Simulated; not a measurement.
Records of electronic-structure calculations.

```
A hypothetical structure for Li2ZrNiS4
1.0
     6.42842    0.00000    0.08702
     0.00000    3.63656    0.00000
    -2.05606    0.00000    5.78054
Zr Ni S Li
1 1 4 2
Direct
  0.50000 0.00000 0.50000
  0.50000 0.50000 0.00000
  0.74374 0.50000 0.75151
  0.72680 0.00000 0.22759
  0.25626 0.50000 0.24849
  0.27320 0.00000 0.77241
  0.00000 0.50000 0.50000
  0.00000 0.00000 0.00000
# method: DFT, PBE, plane-wave PAW, files of the set soft_1, scalar-relativistic, ferromagnetic start, cell and ions relaxed at zero pressure; PAW set soft_1 (and 1 further level or step)
# program: unnamed code
# settings of one run: cutoff 420 eV, 5×7×5 k-mesh, Fermi-Dirac occupations, smearing width 0.05 eV, collinear spin, PAW set soft 1, starting moments 0 1 0 0 0 0 0 0 μB
# cost: 2 runs, 1.7 min in all on 4 threads of Arm Neoverse V1, shared host (the runs of this entry)
# notes: The run is spin-polarised, with a total moment of 1.98 μB a cell (absolute 2.06). Bands cross the Fermi level, so it is a metal or semimetal at this level. Semilocal functionals can close a small real gap, so this isn’t settled for compounds with anions.
# space group, relaxed: P2/m
# conventional cell: a = 6.135, b = 3.637, c = 6.429 Å; α = 90.0°, β = 108.8°, γ = 90.0°
# volume per atom: 16.97 Å³ (guess 17.06)
# total moment: 1.98 μB in the cell of 8 atoms
```

[Logs are printed without paths, hosts, clocks, repeated set-up lines and the standing remarks that a program may print on its own settings, such as how far it seeks lower states.]

[Hosts, paths, dates, database ids (printed as entryN), source tags and the programs' standing remarks are cut or masked in the printed files.]
